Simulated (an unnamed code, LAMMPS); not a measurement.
# Hybrid functionals on liquid Al2O3 at 2400 K (210 atoms), part 3 of 4

Wanted: a ladder of functionals for liquid Al2O3 at 2400 K (210 atoms) at one geometry.

unnamed code; Kohn-Sham DFT, PBE, PAW (set soft_2), plane waves.

The cell: 84 Al and 126 O. The starting topology of bonds comes from the classical model. The Brillouin zone is sampled at Γ only, in a cell whose shortest periodic width is 13 Å.

So far. Step 6 (Functional LDA): Forces differ from the reference by 167 meV/Å r.m.s., 6.5 % of their size; the pressure by -8.2 GPa and the gap by -0.048 eV. Step 7 (Functional HSE06, support functions): Forces differ from the reference by 168 meV/Å r.m.s., 6.6 % of their size; the pressure by -5.5 GPa and the gap by +1.3 eV. It took 22 s and 14 cycles; the reference's time can't be set against it, since the two runs asked for unlike analyses.

## 8. Functional PBE0

PBE0 mixes in a quarter of exact exchange at all ranges.

This step: Kohn-Sham DFT, PBE0, PAW (set soft_2), plane waves (unnamed code).

Input file input.yaml:

```yaml
crystal:
  lattice:
    - [13.4504, 0.0, 0.0]
    - [0.0, 13.4504, 0.0]
    - [0.0, 0.0, 13.4504]
  atoms:
    [... the 210 atom lines of step 3 ...]
kpoints:
  mp_grid: { grid: [1, 1, 1] }
hamiltonian:
  xc: pbe0
scf:
  occupations: { method: fermi_dirac, width: 0.207 }
output:
  forces: true
  stress: true
  populations: true
  dos:
    method: { smearing: { sigma: 0.08 } }
    de: 0.1
    projected: { site_lists: { Al: [Al], O: [O] } }
  eigenvalues: true
```

Launch:

```console
$ dft run input.yaml --threads 10 --pin off --max-ram 102400MiB --backend cuda --events-out ev --progress --plain --runs-dir out
```

Numbers of over 12 decimals in the logs are rounded to 6 here.

The program printed:

```text
[...]
GPU FFT provider: cuFFT
GPU libraries: cuBLAS 13.8.2, cuFFT 12.4.0, cuSOLVER 12.3.4
Crystal: 210 atoms, lattice volume = 2433.356 Å³
Basis set: ecut = 420 eV, 47497 PW (Γ), exchange–correlation on 180×180×180 points (8 copies of the dense FFT grid, shifted against one another)
Bands: 744, of which v1, the nominal top of the filled ones, is band 504 counted from 1 (503 counted from 0)
Symmetry: 1 space group operations
[...]
k-points: 1
[...]
GPU buffer pool allocated for 729000 grid points (all kernels)
[...]
SCF iter   1: F=—  HF=-116830.736164 eV  |F-HF|=—  |Δ(HF+E_count)|=         —  Δρ=3.52e-3  dr2=4.28e-1  ethr=1.77e-3  ⟨swp⟩=14.0  Hψ=5075  notcnv=0  reapply=1
[...]
SCF iter  13: F=—  HF=-116830.736728 eV  |F-HF|=—  |Δ(HF+E_count)|=   5.82e-9  Δρ=2.92e-7  dr2=1.63e-9  ethr=4.58e-12 (applied; sched 1.00e-12)  ⟨swp⟩=3.0  Hψ=1264  notcnv=0
SCF iter  14: F=-116830.736728 eV  HF=-116830.736728 eV  |F-HF|=1.60e-10  |Δ(HF+E_count)|=   1.11e-9  Δρ=1.59e-7  dr2=5.57e-10  ethr=4.56e-12 (applied; sched 1.00e-12)  ⟨swp⟩=2.0  Hψ=1257  notcnv=0
SCF 1 converged in 14 iterations: F = -116830.736728 eV  dr2 = 5.57e-10
[...]
GPU FFT provider: cuFFT
GPU libraries: cuBLAS 13.8.2, cuFFT 12.4.0, cuSOLVER 12.3.4
[...]
GPU buffer pool allocated for 729000 grid points (all kernels)
[...]
Exchange kernel: α = 0.2500, full range, Wigner–Seitz truncation, v(0) = 6200.3081 eV·Å³, q-mesh 1×1×1, nearest image of the exchange supercell L = 13.45 Å, pair-density grid 72×72×72, without the augmentation charges, whose exchange is taken in its separable form (sized by the pseudopotential files, [...]
Frozen-core exchange: fock
[...]
SCF iter   1: F=—  HF=-116872.751588 eV  |F-HF|=—  |Δ(HF+E_count)|=         —  Δρ=7.08e-3  dr2=1.40e0  ethr=1.22e-4  ⟨swp⟩=6.0  Hψ=3925  notcnv=0
[...]
SCF iter   6: F=—  HF=-116872.834172 eV  |F-HF|=—  |Δ(HF+E_count)|=   2.18e-3  Δρ=3.18e-4  dr2=3.25e-3  ethr=6.28e-7  ⟨swp⟩=5.0  Hψ=1516  notcnv=0
SCF iter   7: F=-116872.833490 eV  HF=-116872.833539 eV  |F-HF|=4.85e-5  |Δ(HF+E_count)|=   6.33e-4  Δρ=6.81e-5  dr2=1.46e-4  ethr=2.38e-7  ⟨swp⟩=4.0  Hψ=1315  notcnv=0
SCF 2 stopped early in 7 iterations: F = -116872.833490 eV  dr2 = 1.46e-4
[...]
hybrid outer 1: dexx = +6.217e-1 eV, tail = 7.12e-4 eV
GPU FFT provider: cuFFT
GPU libraries: cuBLAS 13.8.2, cuFFT 12.4.0, cuSOLVER 12.3.4
GPU buffer pool allocated for 729000 grid points (all kernels)
[...]
Frozen-core exchange: fock
SCF iter   1: F=—  HF=-116872.830864 eV  |F-HF|=—  |Δ(HF+E_count)|=         —  Δρ=6.48e-5  dr2=9.39e-5  ethr=3.53e-7  ⟨swp⟩=19.0  Hψ=3328  notcnv=0  reapply=1
[...]
SCF iter   7: F=—  HF=-116872.830873 eV  |F-HF|=—  |Δ(HF+E_count)|=   1.05e-8  Δρ=3.16e-7  dr2=6.01e-9  ethr=4.01e-12  ⟨swp⟩=6.0  Hψ=1334  notcnv=0  defer=3
SCF iter   8: F=-116872.830873 eV  HF=-116872.830873 eV  |F-HF|=1.54e-9  |Δ(HF+E_count)|=   2.48e-8  Δρ=4.33e-7  dr2=2.56e-9  ethr=3.26e-12 (applied; sched 1.00e-12)  ⟨swp⟩=3.0  Hψ=1260  notcnv=0
SCF 3 converged in 8 iterations: F = -116872.830873 eV  dr2 = 2.56e-9
[...]
GPU FFT provider: cuFFT
GPU libraries: cuBLAS 13.8.2, cuFFT 12.4.0, cuSOLVER 12.3.4
GPU buffer pool allocated for 729000 grid points (all kernels)
[...]
Frozen-core exchange: fock
SCF iter   1: F=—  HF=-116872.830874 eV  |F-HF|=—  |Δ(HF+E_count)|=         —  Δρ=1.14e-6  dr2=1.35e-8  ethr=4.45e-11  ⟨swp⟩=21.0  Hψ=3573  notcnv=13  reapply=2
[...]
SCF iter   2: F=-116872.830874 eV  HF=-116872.830874 eV  |F-HF|=4.22e-10  |Δ(HF+E_count)|=   2.75e-9  Δρ=2.59e-7  dr2=8.53e-10  ethr=3.24e-12 (applied; sched 1.08e-12)  ⟨swp⟩=3.0  Hψ=1256  notcnv=0
SCF 4 converged in 2 iterations: F = -116872.830874 eV  dr2 = 8.53e-10
[...]
Free energy (F): -116872.830874 eV
Frozen-core exchange: fock
[...]
Internal energy: -116872.827618 eV  (E = F + TS)
E sigma→0 (E₀):  -116872.829246 eV
Entropy (-TS):   -0.003256 eV (-0.016 meV/atom)
Fermi energy:    6.104057 eV
[...]
Σ components = -116872.830874   (vs F -116872.830874, Δ=-1.46e-11)
--- Forces (eV/Å), atoms counted from 1 ---
  atom   1  Al    -8.24224329     3.16645087    -7.15169676
  atom   2  Al     0.68767439     1.10427625     3.76182737
  atom   3  Al     0.53790905    -2.58966956     4.06324586
  atom   4  Al    -6.07761336     2.66526451    -0.20207477
[...]
atom 210  O      0.11375368    -1.44200324    -0.20482402
  max |Σ_I F_I| component: 2.17e-4 eV/Å
--- Stress (GPa, compression-positive) ---
        3.395815      -1.869900       0.443224
       -1.869899      -0.562728      -1.414390
        0.443226      -1.414387      -0.972871
  P = ⅓ Tr σ = 0.6201 GPa (6.201 kbar)
--- Band table (eV) ---
[...]
--- Löwdin populations: 210 sites ---
  site symbol       q [e]
     0     Al      1.5988
     1     Al      1.6319
     2     Al      1.6404
[...]
209      O      6.8319
  spilling = 0.009250 (of n_electrons = 1008.000000)
```

Elapsed: 69 s, on 1 × NVIDIA H100 80GB HBM3 with 10 threads of AMD EPYC 7R13 (Zen 3), shared host; peak memory 10 GiB.

That memory is the host's; the program planned up to 9.1 GiB on the GPU.

Forces differ from the reference by 170 meV/Å r.m.s., 6.7 % of their size; the pressure by -5.6 GPa and the gap by +2.0 eV. It took 69 s and 31 cycles; the reference's time can't be set against it, since the two runs asked for unlike analyses.

## 9. Functional PBEsol

PBEsol restores the gradient expansion of exchange for slowly varying densities and usually gives shorter bonds in solids than PBE.

This step: Kohn-Sham DFT, PBEsol, PAW (set soft_2), plane waves (unnamed code).

input.yaml: that of step 8 with these lines changed.

```diff
@@ -10,3 +10,3 @@
 hamiltonian:
-  xc: pbe0
+  xc: pbesol
 scf:
```

The program printed:

```text
[...]
GPU FFT provider: cuFFT
GPU libraries: cuBLAS 13.8.2, cuFFT 12.4.0, cuSOLVER 12.3.4
Crystal: 210 atoms, lattice volume = 2433.356 Å³
Basis set: ecut = 420 eV, 47497 PW (Γ), exchange–correlation on 180×180×180 points (8 copies of the dense FFT grid, shifted against one another)
Bands: 744, of which v1, the nominal top of the filled ones, is band 504 counted from 1 (503 counted from 0)
Symmetry: 1 space group operations
[...]
k-points: 1
[...]
GPU buffer pool allocated for 729000 grid points (all kernels)
[...]
SCF iter   1: F=—  HF=-114913.256329 eV  |F-HF|=—  |Δ(HF+E_count)|=         —  Δρ=1.34e-2  dr2=3.68e0  ethr=1.77e-3  ⟨swp⟩=5.0  Hψ=3173  notcnv=0  defer=105
[...]
SCF iter  11: F=—  HF=-114912.229099 eV  |F-HF|=—  |Δ(HF+E_count)|=   2.98e-7  Δρ=2.04e-6  dr2=1.38e-7  ethr=1.23e-10  ⟨swp⟩=2.0  Hψ=994  notcnv=0  defer=105
SCF iter  12: F=-114912.229099 eV  HF=-114912.229099 eV  |F-HF|=3.51e-8  |Δ(HF+E_count)|=   1.18e-7  Δρ=1.14e-6  dr2=3.76e-8  ethr=9.92e-12  ⟨swp⟩=16.0  Hψ=3677  notcnv=0
SCF 1 converged in 12 iterations: F = -114912.229099 eV  dr2 = 3.76e-8
[...]
SCF converged after 12 iterations
Free energy (F): -114912.229099 eV
[...]
Internal energy: -114911.967156 eV  (E = F + TS)
E sigma→0 (E₀):  -114912.098128 eV
Entropy (-TS):   -0.261943 eV (-1.247 meV/atom)
Fermi energy:    6.283971 eV
[...]
Σ components = -114912.229099   (vs F -114912.229099, Δ=0.00e0)
--- Forces (eV/Å), atoms counted from 1 ---
  atom   1  Al    -8.13206054     3.23330484    -7.03822872
  atom   2  Al     0.32682344     1.20956943     3.54872445
  atom   3  Al     0.93693660    -2.33922591     3.91992260
  atom   4  Al    -5.99155658     2.59317811    -0.24241218
[...]
atom 210  O      0.12881292    -1.21688467    -0.24050127
  max |Σ_I F_I| component: 4.03e-5 eV/Å
--- Stress (GPa, compression-positive) ---
        5.526363      -2.025039       0.504956
       -2.025039       1.789564      -1.170138
        0.504957      -1.170136       1.006516
  P = ⅓ Tr σ = 2.7741 GPa (27.741 kbar)
--- Band table (eV) ---
[...]
--- Löwdin populations: 210 sites ---
  site symbol       q [e]
     0     Al      1.6777
     1     Al      1.7064
     2     Al      1.7280
[...]
209      O      6.7746
  spilling = 0.009021 (of n_electrons = 1008.000000)
```

It took 3.4 s on 1 × NVIDIA H100 80GB HBM3 with 10 threads; peak memory 1.3 GiB; 6.7 s of CPU time.

That memory is the host's; the program planned up to 7 GiB on the GPU.

Forces differ from the reference by 49 meV/Å r.m.s., 1.9 % of their size; the pressure by -3.5 GPa and the gap by -0.041 eV.

## 10. Functional B3LYP

B3LYP mixes in a fifth of exact exchange at all ranges, with LYP correlation.

This step: Kohn-Sham DFT, B3LYP, PAW (set soft_2), plane waves (unnamed code).

input.yaml: that of step 9 with these lines changed.

```diff
@@ -10,3 +10,3 @@
 hamiltonian:
-  xc: pbesol
+  xc: b3lyp
 scf:
```

The program printed:

```text
[...]
GPU FFT provider: cuFFT
GPU libraries: cuBLAS 13.8.2, cuFFT 12.4.0, cuSOLVER 12.3.4
Crystal: 210 atoms, lattice volume = 2433.356 Å³
Basis set: ecut = 420 eV, 47497 PW (Γ), exchange–correlation on 180×180×180 points (8 copies of the dense FFT grid, shifted against one another)
Bands: 744, of which v1, the nominal top of the filled ones, is band 504 counted from 1 (503 counted from 0)
Symmetry: 1 space group operations
[...]
k-points: 1
[...]
GPU buffer pool allocated for 729000 grid points (all kernels)
[...]
SCF iter   1: F=—  HF=-117362.380780 eV  |F-HF|=—  |Δ(HF+E_count)|=         —  Δρ=1.68e-2  dr2=5.13e0  ethr=1.77e-3  ⟨swp⟩=17.0  Hψ=5040  notcnv=0  reapply=1
[...]
SCF iter   6: F=—  HF=-117361.060972 eV  |F-HF|=—  |Δ(HF+E_count)|=   4.16e-4  Δρ=1.86e-4  dr2=1.03e-3  ethr=7.44e-7  ⟨swp⟩=4.0  Hψ=1301  notcnv=0
SCF iter   7: F=-117361.061069 eV  HF=-117361.061058 eV  |F-HF|=1.17e-5  |Δ(HF+E_count)|=   8.52e-5  Δρ=8.65e-5  dr2=1.27e-4  ethr=1.03e-7  ⟨swp⟩=4.0  Hψ=1408  notcnv=0
SCF 1 stopped early in 7 iterations: F = -117361.061069 eV  dr2 = 1.27e-4
[...]
GPU FFT provider: cuFFT
GPU libraries: cuBLAS 13.8.2, cuFFT 12.4.0, cuSOLVER 12.3.4
[...]
GPU buffer pool allocated for 729000 grid points (all kernels)
[...]
Frozen-core exchange: fock
SCF iter   1: F=—  HF=-117443.232504 eV  |F-HF|=—  |Δ(HF+E_count)|=         —  Δρ=5.99e-3  dr2=1.05e0  ethr=1.26e-7  ⟨swp⟩=20.0  Hψ=5598  notcnv=8  reapply=1
[...]
SCF iter   6: F=—  HF=-117443.160528 eV  |F-HF|=—  |Δ(HF+E_count)|=   5.23e-3  Δρ=2.29e-4  dr2=1.36e-3  ethr=4.43e-8  ⟨swp⟩=7.0  Hψ=2054  notcnv=0  defer=6
SCF iter   7: F=-117443.160123 eV  HF=-117443.160166 eV  |F-HF|=4.33e-5  |Δ(HF+E_count)|=   3.61e-4  Δρ=5.40e-5  dr2=9.53e-5  ethr=4.43e-8  ⟨swp⟩=5.0  Hψ=1590  notcnv=0
SCF 2 stopped early in 7 iterations: F = -117443.160123 eV  dr2 = 9.53e-5
[...]
hybrid outer 1: dexx = +3.128e-1 eV, tail = 3.04e-4 eV
GPU FFT provider: cuFFT
GPU libraries: cuBLAS 13.8.2, cuFFT 12.4.0, cuSOLVER 12.3.4
GPU buffer pool allocated for 729000 grid points (all kernels)
[...]
Frozen-core exchange: fock
SCF iter   1: F=—  HF=-117443.158911 eV  |F-HF|=—  |Δ(HF+E_count)|=         —  Δρ=2.62e-5  dr2=1.01e-5  ethr=1.51e-7  ⟨swp⟩=20.0  Hψ=2974  notcnv=6  reapply=1
[...]
SCF iter   5: F=—  HF=-117443.158916 eV  |F-HF|=—  |Δ(HF+E_count)|=   3.53e-8  Δρ=1.43e-6  dr2=5.43e-8  ethr=2.64e-11  ⟨swp⟩=7.0  Hψ=1441  notcnv=0  defer=12
SCF iter   6: F=-117443.158916 eV  HF=-117443.158916 eV  |F-HF|=1.94e-9  |Δ(HF+E_count)|=   9.47e-9  Δρ=5.31e-7  dr2=8.36e-9  ethr=4.48e-12  ⟨swp⟩=7.0  Hψ=1367  notcnv=0  defer=9
SCF 3 converged in 6 iterations: F = -117443.158916 eV  dr2 = 8.36e-9
[...]
Free energy (F): -117443.158916 eV
Frozen-core exchange: fock
[...]
Internal energy: -117443.152213 eV  (E = F + TS)
E sigma→0 (E₀):  -117443.155565 eV
Entropy (-TS):   -0.006703 eV (-0.032 meV/atom)
Fermi energy:    6.359597 eV
[...]
Σ components = -117443.158916   (vs F -117443.158916, Δ=-1.46e-11)
--- Forces (eV/Å), atoms counted from 1 ---
  atom   1  Al    -8.29083383     3.08541969    -7.09570310
  atom   2  Al     0.71878547     1.08094359     3.79043413
  atom   3  Al     0.52768408    -2.62717719     4.07424242
  atom   4  Al    -6.01595852     2.66582027    -0.19346431
[...]
atom 210  O      0.10399618    -1.47025491    -0.19138962
  max |Σ_I F_I| component: 4.10e-4 eV/Å
--- Stress (GPa, compression-positive) ---
        5.759308      -1.819806       0.418139
       -1.819805       1.773091      -1.440220
        0.418136      -1.440224       1.428282
  P = ⅓ Tr σ = 2.9869 GPa (29.869 kbar)
--- Band table (eV) ---
[...]
--- Löwdin populations: 210 sites ---
  site symbol       q [e]
     0     Al      1.5931
     1     Al      1.6216
     2     Al      1.6347
[...]
209      O      6.8378
  spilling = 0.008922 (of n_electrons = 1008.000000)
```

Elapsed: 65 s, on 1 × NVIDIA H100 80GB HBM3 with 10 threads; peak memory 10 GiB; 7.3 min of CPU time.

That memory is the host's; the program planned up to 9.1 GiB on the GPU.

Forces differ from the reference by 198 meV/Å r.m.s., 7.7 % of their size; the pressure by -3.3 GPa and the gap by +1.7 eV. It took 65 s and 20 cycles; the reference's time can't be set against it, since the two runs asked for unlike analyses.

## 11. Functional PBE0, support functions

PBE0 mixes in a quarter of exact exchange at all ranges. Besides, the program derives a nominal cutoff of 464 eV for this run, against the reference's 420 and the basis becomes support functions.

This step: Kohn-Sham DFT, PBE0, PAW (set soft_2), localised support functions (medium) (unnamed code).

input.yaml, the sections that differ from step 10:

```yaml
hamiltonian:
  xc: pbe0
scf:
  occupations: { method: fermi_dirac, width: 0.207 }
  eigensolver: { kind: { support_functions: { accuracy: medium } } }
  max_iter: 150
output:
  forces: true
  stress: true
  populations: true
  dos:
    method: { smearing: { sigma: 0.08 } }
    de: 0.1
    projected: { site_lists: { Al: [Al], O: [O] } }
# crystal, kpoints: as in step 10
```

The program printed:

```text
[...]
GPU FFT provider: cuFFT
GPU libraries: cuBLAS 13.8.2, cuFFT 12.4.0, cuSOLVER 12.3.4
Crystal: 210 atoms, lattice volume = 2433.356 Å³
Basis set: ecut = 464 eV, 55467 PW (Γ), exchange–correlation on 240×240×240 points (8 copies of the dense FFT grid, shifted against one another)
Bands: 640, of which v1, the nominal top of the filled ones, is band 504 counted from 1 (503 counted from 0)
Symmetry: 1 space group operations
k-points: 1
[...]
GPU buffer pool allocated for 1728000 grid points (all kernels)
[...]
Frozen-core exchange: fock
SCF iter   1: F=—  HF=-116889.296268 eV  |F-HF|=—  |Δ(HF+E_count)|=         —  Δρ=1.50e-1  dr2=5.54e2  ethr=1.00e-1
[...]
SCF iter  14: F=—  HF=-116873.703088 eV  |F-HF|=—  |Δ(HF+E_count)|=   7.88e-6  Δρ=3.10e-6  dr2=3.99e-7  ethr=1.94e-10  κ⁻¹=1.2e-7(r=8)
SCF iter  15: F=-116873.703088 eV  HF=-116873.703088 eV  |F-HF|=9.48e-8  |Δ(HF+E_count)|=   3.26e-7  Δρ=2.10e-6  dr2=1.39e-7  ethr=3.96e-11
[...]
SCF 1 converged in 15 iterations: F = -116873.727149 eV  dr2 = 1.39e-7
[...]
SCF converged after 15 iterations
[...]
Free energy (F): -116873.727149 eV
Frozen-core exchange: fock
[...]
Internal energy: -116873.723898 eV  (E = F + TS)
E sigma→0 (E₀):  -116873.725523 eV
Entropy (-TS):   -0.003251 eV (-0.015 meV/atom)
Fermi energy:    6.103846 eV
[...]
E_exx,outside = -0.000000  (E_exx less half of what E_band holds of it)
[...]
Σ components = -116873.727149   (vs F -116873.727149, Δ=0.00e0)
--- Forces (eV/Å), atoms counted from 1 ---
  atom   1  Al    -8.23980211     3.16628896    -7.15090386
  atom   2  Al     0.68734338     1.10489890     3.76169449
  atom   3  Al     0.53813508    -2.59060377     4.06313090
  atom   4  Al    -6.07721375     2.66425305    -0.20191231
[...]
atom 210  O      0.11337845    -1.44210132    -0.20398564
  max |Σ_I F_I| component: 2.56e-3 eV/Å
--- Stress (GPa, compression-positive) ---
        3.387854      -1.868575       0.444108
       -1.868575      -0.568230      -1.413865
        0.444109      -1.413862      -0.979109
  P = ⅓ Tr σ = 0.6135 GPa (6.135 kbar)
--- Band table (eV) ---
[...]
--- Löwdin populations: 210 sites ---
  site symbol       q [e]
     0     Al      1.5991
     1     Al      1.6324
     2     Al      1.6408
[...]
209      O      6.8312
  spilling = 0.009293 (of n_electrons = 1008.000000)
```

Run time: 1.9 min. Hardware: 1 × NVIDIA H100 80GB HBM3 with 10 threads; peak memory 3.9 GiB.

That memory is the host's; the program planned up to 37.6 GiB on the GPU.

Keys that differ from the reference: hamiltonian.xc = "pbe0", support_functions.accuracy = "medium" and scf.max_iter = 150.

Forces differ from the reference by 171 meV/Å r.m.s., 6.7 % of their size; the pressure by -5.6 GPa and the gap by +2.0 eV. It took 1.9 min and 15 cycles; the reference's time can't be set against it, since the two runs asked for unlike analyses. The two runs also began from different starting densities, which bears on cycles and time. Against plane waves with the same functional the forces differ by 0.89 meV/Å r.m.s.

## 12. Another try, on a changed input

A doubtful change is made on purpose, to see how the program answers.

This step: Kohn-Sham DFT, PBE, PAW (set soft_2), localised support functions (medium) (unnamed code).

input.yaml, the sections that differ from step 11:

```yaml
hamiltonian:
  xc: pbe
scf:
  occupations: { method: fermi_dirac, width: 0.207 }
  eigensolver: { kind: { support_functions: { accuracy: medium, spacing: 0.6 } } }
  max_iter: 50
output:
  forces: true
# crystal, kpoints: as in step 11
```

The program printed:

```text
[...]
GPU FFT provider: cuFFT
GPU libraries: cuBLAS 13.8.2, cuFFT 12.4.0, cuSOLVER 12.3.4
Crystal: 210 atoms, lattice volume = 2433.356 Å³
Basis set: ecut = 464 eV, 55467 PW (Γ), exchange–correlation on 192×192×192 points (8 copies of the dense FFT grid, shifted against one another)
Bands: 640, of which v1, the nominal top of the filled ones, is band 504 counted from 1 (503 counted from 0)
Symmetry: 1 space group operations
k-points: 1
[...]
GPU buffer pool allocated for 884736 grid points (all kernels)
[...]
SCF iter   1: F=—  HF=-113654.012733 eV  |F-HF|=—  |Δ(HF+E_count)|=         —  Δρ=2.62e-1  dr2=6.58e2  ethr=1.00e-1
[...]
SCF iter  17: F=-113875.503791 eV  HF=-113875.503793 eV  |F-HF|=2.21e-6  |Δ(HF+E_count)|=   7.09e-7  Δρ=5.75e-6  dr2=3.26e-6  ethr=1.14e-9
SCF 1 converged in 17 iterations: F = -113875.732663 eV  dr2 = 3.26e-6
[...]
SCF converged after 17 iterations
[...]
Free energy (F): -113875.732663 eV
[...]
Internal energy: -113874.537690 eV  (E = F + TS)
E sigma→0 (E₀):  -113875.135177 eV
Entropy (-TS):   -1.194973 eV (-5.690 meV/atom)
Fermi energy:    6.964997 eV
[...]
--- Forces (eV/Å), atoms counted from 1 ---
  atom   1  Al    -8.96877966     3.37990367    -9.66195638
  atom   2  Al    -0.78600291     0.25642032     4.00615264
  atom   3  Al     1.76555214    -3.04166846     3.89191826
  atom   4  Al    -7.62575247     5.77514870    -1.01936631
  atom   5  Al     0.94196683    -0.98754028    -1.82970231
  atom   6  Al     4.68419549     1.26247640    -3.17844813
  atom   7  Al     3.02984064     3.22077949    -1.31131683
  atom   8  Al    -0.66562108     1.35530813    -0.03458978
  atom   9  Al    -6.54390870     3.56580562    -2.06797499
  atom  10  Al    -5.45812994     1.98916890    -2.53967800
  atom  11  Al    -1.69112917     0.96143972     6.40011455
  atom  12  Al     3.06929474     2.26803106     0.67555924
  atom  13  Al    -0.13893073    -2.80194953     2.44245464
  atom  14  Al     0.45347144    -3.57794611    -1.36803698
[...]
atom 209  O     -8.27690142    -7.59894064    22.98049737
  atom 210  O     10.11075697    -4.44657328     4.48641691
  max |Σ_I F_I| component: 1.61e2 eV/Å
--- Band table (eV) ---
[...]
```

The job ended after 4.5 s (1 × NVIDIA H100 80GB HBM3 with 10 threads; peak memory 1.2 GiB).

That memory is the host's; the program planned up to 3 GiB on the GPU.

The program notes that the forces don't sum to zero within tolerance and the grid leaves an egg-box force.

The SCF closed, but on a changed input, so its numbers are not taken as the system's.

The fault in the input: a grid far too coarse (support_functions.accuracy = "medium" and support_functions.spacing = 0.6). The fix is to leave the spacing at the level's default.

How far it lies from the reference, the plane-wave single point:

- r.m.s. difference of force components: 9469 meV/Å
- longest difference of force vectors: 30440 meV/Å
- force difference over r.m.s. force: 371.4 %
- energy difference: 14070 meV/atom

(Part 3 of 4 ends here.)

[Logs are printed without paths, hosts, clocks, repeated set-up lines and the standing remarks that a program may print on its own settings, such as how far it seeks lower states.]

[Hosts, paths, dates, database ids (printed as entryN), source tags and the programs' standing remarks are cut or masked in the printed files.]
